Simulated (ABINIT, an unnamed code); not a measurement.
# CsH (F-43m): elastic constants by linear response, part 2 of 3

How stiff is CsH (F-43m), and how do its ions respond?

ABINIT 10.8.3; DFT LDA, scalar-relativistic, plane waves, PseudoDojo norm-conserving pseudopotentials.

So far. Step 4 (Relaxation): The volume changes by +0.9 % in this run and stands +0.9 % from the first cell. The relaxed cell has a = 6.685 Å (conventional setting).

The structure was built from a prototype and need not be the compound's stable phase.

**7. Linear response at Γ**

The derivative of the wavefunctions by k comes first, since the response to a field is built on it; then the field and the displacements that symmetry doesn't supply are solved at q = 0. Strain perturbations add the elastic and piezoelectric tensors.

It reads the wavefunctions written in step 5.

Input file dfpt_gamma.abi:

```
ndtset 2

# common to the responses
getwfk_filepath "gso_WFK"
kptopt 2
nqpt 1
qpt 0.0 0.0 0.0
asr 0
chneut 0

# d/dk
rfelfd1 2
rfdir1 1 1 1
iscf1 -3
tolwfr1 1.0d-20

# displacements, field, strain
rfphon2 1
rfatpol2 1 2
rfdir2 1 1 1
rfelfd2 3
getddk2 1
rfstrs2 3
tolvrs2 1.0d-10
prtwf2 0

# basis, mesh and filling
ecut 39.0
ecutsm 3.0
ngkpt 4 4 4
nshiftk 4
shiftk 
    0.5 0.5 0.5
    0.5 0.0 0.0
    0.0 0.5 0.0
    0.0 0.0 0.5
istwfk *1
occopt 1
nband 5
nstep 100
diemac 9.0
prtebands 0
prtgsr 0
useylm 1

# cell and atoms
acell 3*1.0 Angstrom
rprim 
    0.0 3.342634312 3.342634312
    3.342634312 0.0 3.342634312
    3.342634312 3.342634312 0.0
ntypat 2
znucl 55 1
natom 2
typat 1 2
xred 
    0.0 0.0 0.0
    0.25 0.25 0.25
pp_dirpath "./pseudo"
pseudos "Cs.upf, H.upf"
```

Run with:

```bash
> OMP_NUM_THREADS=1 mpirun -n 2 abinit dfpt_gamma.abi > dfpt_gamma.log
```

Numbers of over 12 decimals in the logs are rounded to 6 here.

dfpt_gamma.abo, the main output file:

```text
[banners, grids, parts of the stress and lines that vanish by symmetry left out]
- input  file    -> dfpt_gamma.abi
- output file    -> dfpt_gamma.abo
- root for input  files -> dfpt_gammai
[...]
DATASET    1 : space group F-4 3 m (#216); Bravais cF (face-center cubic)
[...]
nfft =      157464          nkpt =         128
[...]
DATASET    2 : space group F-4 3 m (#216); Bravais cF (face-center cubic)
[...]
nfft =      157464          nkpt =         128
[...]
== DATASET  1 ==================================================================
[...]
cutoff_energies: {ecut:  39.0, pawecutdg:  -1.0, }
[...]
-  1.00000   1.00000  180309                  znucl, zion, pspdat
[...]
Perturbation : derivative vs k along direction   1
[...]
-ETOT  1  -8.435086     -8.435E+00 1.684E-02 0.000E+00
 ETOT  2  -8.438450     -3.364E-03 2.197E-04 0.000E+00
 ETOT  3  -8.438590     -1.392E-04 1.154E-05 0.000E+00
 ETOT  4  -8.438599     -9.267E-06 8.467E-07 0.000E+00
 ETOT  5  -8.438600     -6.814E-07 6.626E-08 0.000E+00
[...]
At SCF step   17   max residual=  9.95E-21 < tolwfr=  1.00E-20 =>converged.
[...]
Perturbation : derivative vs k along direction   2
[...]
-ETOT  1  -8.435086     -8.435E+00 1.684E-02 0.000E+00
[...]
At SCF step   17   max residual=  9.95E-21 < tolwfr=  1.00E-20 =>converged.
[...]
Perturbation : derivative vs k along direction   3
[...]
-ETOT  1  -8.435086     -8.435E+00 1.684E-02 0.000E+00
[...]
At SCF step   17   max residual=  9.95E-21 < tolwfr=  1.00E-20 =>converged.
[...]
1        1       1.9453495655   -0.0000000000
     1        2       0.9726747827   -0.0000000000
     1        3       0.9726747827   -0.0000000000
     2        1       0.9726747827   -0.0000000000
     2        2       1.9453495655    0.0000000000
     2        3       0.9726747827    0.0000000000
     3        1       0.9726747827   -0.0000000000
     3        2       0.9726747827    0.0000000000
     3        3       1.9453495655   -0.0000000000
[...]
== DATASET  2 ==================================================================
[...]
cutoff_energies: {ecut:  39.0, pawecutdg:  -1.0, }
[...]
Perturbation : displacement of atom   1   along direction   1
[...]
-ETOT  1   1.243000     -7.616E+02 2.348E+00 6.858E+01
[...]
At SCF step   12       vres2   =  2.35E-12 < tolvrs=  1.00E-10 =>converged.
[...]
Perturbation : displacement of atom   2   along direction   1
[...]
-ETOT  1   1.244796     -7.570E+01 7.162E-02 2.840E+03
[...]
At SCF step   12       vres2   =  2.07E-12 < tolvrs=  1.00E-10 =>converged.
[...]
Perturbation : homogeneous electric field along direction   1
[...]
-ETOT  1  -48.556490376951     -4.856E+01 2.002E-01 4.791E+04
[...]
At SCF step   13       vres2   =  9.62E-12 < tolvrs=  1.00E-10 =>converged.
[...]
-ETOT  1   3.249391     -1.655E+01 9.785E-02 2.533E+04
[...]
At SCF step   13       vres2   =  1.71E-11 < tolvrs=  1.00E-10 =>converged.
[...]
-ETOT  1   3.249296     -1.655E+01 9.785E-02 2.533E+04
[...]
-ETOT  1   3.249224     -1.655E+01 9.785E-02 2.533E+04
[...]
-ETOT  1  0.858014     -8.020E+00 1.132E-01 5.350E+03
[...]
-ETOT  1  0.858016     -8.020E+00 1.132E-01 5.350E+03
[...]
At SCF step   12       vres2   =  2.94E-11 < tolvrs=  1.00E-10 =>converged.
[...]
-ETOT  1  0.858017     -8.020E+00 1.132E-01 5.350E+03
[...]
ETOT 11  0.118080     -2.309E-12 4.188E-13 1.510E-10
 ETOT 12  0.118080      1.990E-13 2.227E-14 2.944E-11
 At SCF step   12       vres2   =  2.94E-11 < tolvrs=  1.00E-10 =>converged.
[...]
Dielectric tensor, in cartesian coordinates,
[...]
1    4   1    4         2.8714047671        -0.0000000000
   1    4   2    4        -0.0000000000        -0.0000000000
   1    4   3    4        -0.0000000000        -0.0000000000
   2    4   1    4        -0.0000000000        -0.0000000000
   2    4   2    4         2.8714047671        -0.0000000000
   2    4   3    4        -0.0000000000        -0.0000000000
   3    4   1    4        -0.0000000000        -0.0000000000
   3    4   2    4        -0.0000000000        -0.0000000000
   3    4   3    4         2.8714047671        -0.0000000000
  Effective charges, in cartesian coordinates,
[...]
1    1   1    4         0.9891112496         0.0000000000
   2    1   1    4        -0.0000000000         0.0000000000
   3    1   1    4         0.0000000000         0.0000000000
   1    2   1    4        -0.9891301802         0.0000000000
   2    2   1    4         0.0000000000         0.0000000000
[...]
Effective charges, in cartesian coordinates,
[...]
Rigid-atom elastic tensor , in cartesian coordinates,
[...]
Rigid-atom proper piezoelectric tensor, in cartesian coordinates,
[...]
2    4   2    6        -0.0020861154         0.0000000000
   2    4   3    6        -0.0000000000         0.0000000000
   3    4   1    5        -0.0000000000         0.0000000000
   3    4   2    5         0.0000000000         0.0000000000
   3    4   3    5        -0.0000000000         0.0000000000
   3    4   1    6         0.0000000000         0.0000000000
   3    4   2    6         0.0000000000         0.0000000000
   3    4   3    6        -0.0020861154         0.0000000000
  Phonon wavevector (reduced coordinates) :  0.00000  0.00000  0.00000
 Phonon energies in Hartree :
[...]
Phonon frequencies in cm-1    :
- -5.565018E-02 -5.564939E-02 -5.564702E-02  5.414875E+02  5.414875E+02
-  5.414875E+02
  Phonon at Gamma, with non-analyticity in the
[...]
Phonon energies in Hartree :
[...]
Phonon frequencies in cm-1    :
- -5.565018E-02 -5.564939E-02 -5.564396E-02  5.414875E+02  5.414875E+02
-  7.194364E+02
  Phonon at Gamma, with non-analyticity in the
[...]
Phonon energies in Hartree :
[...]
Phonon frequencies in cm-1    :
- -5.565018E-02 -5.564702E-02 -5.564633E-02  5.414875E+02  5.414875E+02
-  7.194364E+02
  Phonon at Gamma, with non-analyticity in the
[...]
Phonon energies in Hartree :
[...]
Phonon frequencies in cm-1    :
- -5.564939E-02 -5.564713E-02 -5.564702E-02  5.414875E+02  5.414875E+02
-  7.194364E+02
[...]
fcart2     0.0000000000E+00  0.0000000000E+00  0.0000000000E+00
           strten2     0.0000000000E+00  0.0000000000E+00  0.0000000000E+00
================================================================================
```

Numbers from this step:

| Quantity | Value |
| --- | --- |
| miss of the charge sum rule | 1.89e-5 e |
| largest acoustic frequency at the zone centre before the sum rule | -0.06 cm⁻¹ |
| highest optical zone-centre mode (no LO-TO term) | 541.5 cm⁻¹ |
| lowest optical zone-centre mode | 541.5 cm⁻¹ |
| mean high-frequency dielectric constant | 2.871 |
| largest Born charge in size (third of the trace) | 0.9891 e |

Born charge (rows field, columns displacement), before the sum rule (e), principal values of the symmetric part by kind of site:

| atom | atoms with these values | low | middle | high | mean |
| --- | --- | --- | --- | --- | --- |
| Cs1 | 1 | 0.9891 | 0.9891 | 0.9891 | 0.9891 |
| H2 | 1 | -0.9891 | -0.9891 | -0.9891 | -0.9891 |

In full for Cs1:

```
0.9891 0.0000 0.0000
0.0000 0.9891 0.0000
0.0000 0.0000 0.9891
```

High-frequency dielectric tensor:

```
2.87 0.00 0.00
0.00 2.87 0.00
0.00 0.00 2.87
```

The acoustic modes at Γ come out as far as 0.1 cm⁻¹ from zero, where they should vanish, a small numerical error; the Born charges miss their sum rule by 1.9e-5 e, which is good.

**8. Modes with the sum rule**

anaddb reads the merged derivatives, imposes the acoustic sum rule and charge neutrality, and adds the LO-TO term along chosen directions. Relaxed-ion constants follow from the clamped ones, the internal strain and the force constants.

Input file anaddb.abi:

```
ddb_filepath "gamma_DDB"
output_file "anaddb.abo"
outdata_prefix "anaddb"
asr 1
chneut 1
enunit 2
eivec 1
nph1l 1
qph1l 0.0 0.0 0.0 1.0
dieflag 3
nph2l 3
qph2l 
    1.0 0.0 0.0 0.0
    0.0 0.0 1.0 0.0
    1.0 1.0 1.0 0.0
elaflag 3
instrflag 1
piezoflag 3
```

Input file mrgddb.in:

```
gamma_DDB
merged
2
dfpt_gammao_DS2_DDB
gso_DDB
```

Run with:

```bash
> mrgddb < mrgddb.in > mrgddb.log
> OMP_NUM_THREADS=1 anaddb anaddb.abi > anaddb.log
```

anaddb.abo, the main output file:

```text
[banners, grids, parts of the stress and lines that vanish by symmetry left out]
-outvars_anaddb: echo values of input variables ----------------------

 Flags :
[...]
Dielectric Tensor and Effective Charges
[...]
Effective charge tensors after
[...]
Phonon wavevector (reduced coordinates) :  0.00000  0.00000  0.00000
 Phonon energies in Hartree :
[...]
Phonon energies in meV     :
-  0.000000E+00  0.000000E+00  0.000000E+00  6.713589E+01  6.713589E+01
-  6.713589E+01
 Phonon frequencies in cm-1    :
-  0.000000E+00  0.000000E+00  0.000000E+00  5.414874E+02  5.414874E+02
-  5.414874E+02
 Phonon frequencies in Thz     :
-  0.000000E+00  0.000000E+00  0.000000E+00  1.623338E+01  1.623338E+01
-  1.623338E+01
 Phonon energies in Kelvin  :
-  0.000000E+00  0.000000E+00  0.000000E+00  7.790796E+02  7.790796E+02
-  7.790796E+02
[...]
-  1  0.00000000E+00  0.00000000E+00 -2.02398821E-03
-     0.00000000E+00  0.00000000E+00  0.00000000E+00
-  2  0.00000000E+00  0.00000000E+00 -2.02398831E-03
-     0.00000000E+00  0.00000000E+00  0.00000000E+00
[...]
-  1  0.00000000E+00 -2.02398821E-03  0.00000000E+00
-     0.00000000E+00  0.00000000E+00  0.00000000E+00
-  2  0.00000000E+00 -2.02398831E-03  0.00000000E+00
-     0.00000000E+00  0.00000000E+00  0.00000000E+00
[...]
-  1  2.02398821E-03  0.00000000E+00  0.00000000E+00
-     0.00000000E+00  0.00000000E+00  0.00000000E+00
-  2  2.02398831E-03  0.00000000E+00  0.00000000E+00
-     0.00000000E+00  0.00000000E+00  0.00000000E+00
[...]
-  1  0.00000000E+00  0.00000000E+00  1.76260082E-04
-     0.00000000E+00  0.00000000E+00  0.00000000E+00
-  2 -8.97364162E-07 -5.19809846E-06 -2.32413842E-02
-     0.00000000E+00  0.00000000E+00  0.00000000E+00
[...]
-  1  0.00000000E+00  1.76260077E-04  0.00000000E+00
-     0.00000000E+00  0.00000000E+00  0.00000000E+00
-  2 -5.46735779E-06 -2.32413836E-02  5.19830942E-06
-     0.00000000E+00  0.00000000E+00  0.00000000E+00
[...]
-  1  1.76260081E-04  0.00000000E+00  0.00000000E+00
-     0.00000000E+00  0.00000000E+00  0.00000000E+00
-  2 -2.32413841E-02  5.46755836E-06  8.96141302E-07
-     0.00000000E+00  0.00000000E+00  0.00000000E+00
[...]
-     1          0.000000    -0.000000     0.000000     0.000000
-     2         -0.000000     0.000000     0.000000     0.000000
-     3         -0.000000    -0.000000     0.000000     0.000000
-     4          0.000038     0.000223     0.996593     0.996593
-     5          0.000234     0.996593    -0.000223     0.996593
-     6          0.996593    -0.000234    -0.000038     0.996593
[...]
-   1     Real    0.0000E+00  0.0000E+00  0.0000E+00  0.0000E+00  0.0000E+00  0.0000E+00  0.0000E+00
[...]
-   2     Real    0.0000E+00  0.0000E+00  0.0000E+00  0.0000E+00  0.0000E+00  0.0000E+00  0.0000E+00
[...]
-   3     Real    0.0000E+00  0.0000E+00  0.0000E+00  0.0000E+00  0.0000E+00  0.0000E+00  0.0000E+00
[...]
-   4     Real    7.9983E-13  2.6838E-11  5.3652E-04  4.6331E-12  2.0715E-08  1.2000E-07  5.3652E-04
[...]
-   5     Real    2.9690E-11  5.3652E-04  2.6840E-11  1.2621E-07 -2.8229E-11 -1.2000E-07  5.3652E-04
[...]
-   6     Real    5.3652E-04  2.9693E-11  7.9765E-13 -1.2622E-07 -2.0687E-08  4.8667E-12  5.3652E-04
[...]
Phonon at Gamma, with non-analyticity in the
[...]
Phonon energies in Hartree :
[...]
Phonon energies in meV     :
-  0.000000E+00  0.000000E+00  0.000000E+00  6.713589E+01  6.713589E+01
-  8.919837E+01
 Phonon frequencies in cm-1    :
-  0.000000E+00  0.000000E+00  0.000000E+00  5.414874E+02  5.414874E+02
-  7.194334E+02
 Phonon frequencies in Thz     :
-  0.000000E+00  0.000000E+00  0.000000E+00  1.623338E+01  1.623338E+01
-  2.156807E+01
 Phonon energies in Kelvin  :
-  0.000000E+00  0.000000E+00  0.000000E+00  7.790796E+02  7.790796E+02
-  1.035104E+03
[...]
-  1  0.00000000E+00  0.00000000E+00 -2.02398821E-03
-     0.00000000E+00  0.00000000E+00  0.00000000E+00
-  2  0.00000000E+00  0.00000000E+00 -2.02398831E-03
-     0.00000000E+00  0.00000000E+00  0.00000000E+00
[...]
Phonon at Gamma, with non-analyticity in the
[...]
Phonon energies in Hartree :
[...]
Phonon energies in meV     :
-  0.000000E+00  0.000000E+00  0.000000E+00  6.713589E+01  6.713589E+01
-  8.919837E+01
 Phonon frequencies in cm-1    :
-  0.000000E+00  0.000000E+00  0.000000E+00  5.414874E+02  5.414874E+02
-  7.194334E+02
 Phonon frequencies in Thz     :
-  0.000000E+00  0.000000E+00  0.000000E+00  1.623338E+01  1.623338E+01
-  2.156807E+01
 Phonon energies in Kelvin  :
-  0.000000E+00  0.000000E+00  0.000000E+00  7.790796E+02  7.790796E+02
-  1.035104E+03
[...]
Phonon at Gamma, with non-analyticity in the
[...]
Phonon energies in Hartree :
[...]
Phonon energies in meV     :
-  0.000000E+00  0.000000E+00  0.000000E+00  6.713589E+01  6.713589E+01
-  8.919837E+01
 Phonon frequencies in cm-1    :
-  0.000000E+00  0.000000E+00  0.000000E+00  5.414874E+02  5.414874E+02
-  7.194334E+02
 Phonon frequencies in Thz     :
-  0.000000E+00  0.000000E+00  0.000000E+00  1.623338E+01  1.623338E+01
-  2.156807E+01
 Phonon energies in Kelvin  :
-  0.000000E+00  0.000000E+00  0.000000E+00  7.790796E+02  7.790796E+02
-  1.035104E+03
[...]
-  1  0.00000000E+00 -2.02398821E-03  0.00000000E+00
-     0.00000000E+00  0.00000000E+00  0.00000000E+00
-  2  0.00000000E+00 -2.02398830E-03  0.00000000E+00
-     0.00000000E+00  0.00000000E+00  0.00000000E+00
[...]
-  1  2.02398821E-03  0.00000000E+00  0.00000000E+00
-     0.00000000E+00  0.00000000E+00  0.00000000E+00
-  2  2.02398830E-03  0.00000000E+00  0.00000000E+00
-     0.00000000E+00  0.00000000E+00  0.00000000E+00
[...]
-  1  3.07315762E-05  1.06394167E-04 -1.37125743E-04
-     0.00000000E+00  0.00000000E+00  0.00000000E+00
-  2 -4.05221854E-03 -1.40289718E-02  1.80811903E-02
-     0.00000000E+00  0.00000000E+00  0.00000000E+00
[...]
-  1  1.40596286E-04 -9.69124685E-05 -4.36838171E-05
-     0.00000000E+00  0.00000000E+00  0.00000000E+00
-  2 -1.85388107E-02  1.27787296E-02  5.76008117E-03
-     0.00000000E+00  0.00000000E+00  0.00000000E+00
[...]
Direction                     Dielectric constant
[...]
Elastic Tensor (clamped ion) (unit:10^2GP):
[...]
Elastic Tensor (relaxed ion) (unit:10^2GP):
[...]
Calculation of the tensor related to piezoelectric effetc
[...]
Proper piezoelectric constants (clamped ion) (unit:c/m^2)
[...]
Proper piezoelectric constants (relaxed ion) (unit:c/m^2)
[...]
0.00000000      0.18812203     -0.00000000
     -0.00000000      0.00000000      0.18812203
-
```

Read from the output:

```yaml
miss_of_the_charge_sum_rule: 1.90e-5 e
mean_static_dielectric_constant: 5.069
highest_mode_moved_by_the_lo_to_term: 719.4 cm⁻¹
```

No LO-TO term; unit eigenvectors of the mass-weighted matrix, from anaddb's displacements. Modes at Γ, with each element's share of the kinetic energy:

| mode | frequency (cm⁻¹) | symmetry | Cs % | H % |
| --- | --- | --- | --- | --- |
| 1 | 0.0 | acoustic | 99 | 1 |
| 2 | 0.0 | acoustic | 99 | 1 |
| 3 | 0.0 | acoustic | 99 | 1 |
| 4 | 541.5 | T2 | 1 | 99 |
| 5 | 541.5 | T2 | 1 | 99 |
| 6 | 541.5 | T2 | 1 | 99 |

Displacements in mode 5 (541.5 cm⁻¹), the largest set to 1:
```
Cs1  0.00  0.01  0.00
H2   0.00 -1.00  0.00
```

Trace of the oscillator strength, degenerate modes summed. Infrared lines, with heights relative to the strongest:

| position (cm⁻¹) | lines merged | IR intensity, relative |
| --- | --- | --- |
| 542 | 3 | 100 |

Static dielectric tensor (ions relaxed, fixed cell):

```
5.07 0.00 0.00
0.00 5.07 0.00
0.00 0.00 5.07
```

C, clamped ions (GPa):

```
8.04 7.88 7.88 0.00 0.00 0.00
7.88 8.04 7.88 0.00 0.00 0.00
7.88 7.88 8.04 0.00 0.00 0.00
0.00 0.00 0.00 6.89 0.00 0.00
0.00 0.00 0.00 0.00 6.89 0.00
0.00 0.00 0.00 0.00 0.00 6.89
```

C, relaxed ions (GPa):

```
8.04 7.88 7.88 0.00 0.00 0.00
7.88 8.04 7.88 0.00 0.00 0.00
7.88 7.88 8.04 0.00 0.00 0.00
0.00 0.00 0.00 2.03 0.00 0.00
0.00 0.00 0.00 0.00 2.03 0.00
0.00 0.00 0.00 0.00 0.00 2.03
```

Piezoelectric e, clamped ions (C/m²). Tensor:

| field along | xx | yy | zz | yz | xz | xy |
| --- | --- | --- | --- | --- | --- | --- |
| x | 0 | 0 | 0 | -0.1194 | 0 | 0 |
| y | 0 | 0 | 0 | 0 | -0.1194 | 0 |
| z | 0 | 0 | 0 | 0 | 0 | -0.1194 |

Piezoelectric e, relaxed ions (C/m²). Tensor:

| field along | xx | yy | zz | yz | xz | xy |
| --- | --- | --- | --- | --- | --- | --- |
| x | 0 | 0 | 0 | 0.1881 | 0 | 0 |
| y | 0 | 0 | 0 | 0 | 0.1881 | 0 |
| z | 0 | 0 | 0 | 0 | 0 | 0.1881 |

The rule moves no optical mode by more than 0.1 cm⁻¹.

[end of part 2 of 3]

[Host names and launcher messages were left out of these logs when they were recorded.]

[Logs are printed without paths, hosts, clocks, repeated set-up lines and the standing remarks that a program may print on its own settings, such as how far it seeks lower states.]

[Hosts, paths, dates, database ids (printed as entryN), source tags and the programs' standing remarks are cut or masked in the printed files.]
